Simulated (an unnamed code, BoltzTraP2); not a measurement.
## Carriers in CsCuBr2 (invented, alpha-NaFeO2 type): cost of one run

unnamed code; DFT PBE, scalar-relativistic, plane waves, PAW. The cell holds 4 atoms.

The input, input.yaml:

```yaml
crystal:
  lattice:
    - [2.2486, 1.29823, 7.343895]
    - [-2.2486, 1.29823, 7.343895]
    - [0.0, -2.596459, 7.343895]
  atoms:
    - { symbol: Cs, position: [1.0, 0.0, 0.0] }
    - { symbol: Cu, position: [0.5, 0.5, 0.5] }
    - { symbol: Br, position: [0.25, 0.25, 0.25] }
    - { symbol: Br, position: [0.75, 0.75, 0.75] }
kpoints:
  mp_grid: { grid: [6, 6, 6] }
hamiltonian:
  xc: pbe
scf:
  occupations: { method: gaussian, width: 0.1 }
output:
  forces: true
  stress: true
  eigenvalues: true
relax:
  adjacent_minimum: "off"
  f_tol: 0.05
  max_steps: 80
  cell: { stress_tol: 0.5 }
```

The run is started by

```sh
$ dft run input.yaml --threads 2 --pin off --max-ram 5120MiB --backend cpu --events-out ev --progress --plain --runs-dir out
```

The cutoff in use is 420 eV. For reference, a run of the same kind (4 atoms, 85 k-points, 26 bands and 2,419 plane waves; 19 SCF cycles) took 36 s and 0.57 GiB on the same hardware.

**Question.** How long does this run take on 2 threads of Arm Neoverse V1, shared host, and how much memory does it need?

A cutoff of 420 eV is a sphere of radius 10.5 Å⁻¹, so a cell of 129 Å³ holds about V·G³/6π² = 2,514 plane waves. At two electrons a band, the 42 electrons need 21 bands, and 5 more are carried. Symmetry cuts the 6×6×6 mesh from 216 to 32 points. The run has 32 k-points, 26 bands and 2,419 plane waves. Taking the work of a cycle as k-points × spins × bands × plane waves, that is 0.38 times the reference, or 14 s at the reference's 19 cycles. The run needed 48 SCF cycles over 7 ionic steps, which makes it about 34 s. One copy of the wavefunctions takes 0.03 GiB at 16 bytes a coefficient, against 0.08 GiB in the reference; grids, projectors and work arrays come on top. Measured: about 32 s, with a peak of 0.45 GiB. The estimate holds within 25 %.

[Launcher and loader lines and one remark on files are left out of these logs.]

[Logs are printed without paths, hosts, clocks, repeated set-up lines and the standing remarks that a program may print on its own settings, such as how far it seeks lower states.]

[Hosts, paths, dates, database ids (printed as entryN), source tags and the programs' standing remarks are cut or masked in the printed files.]
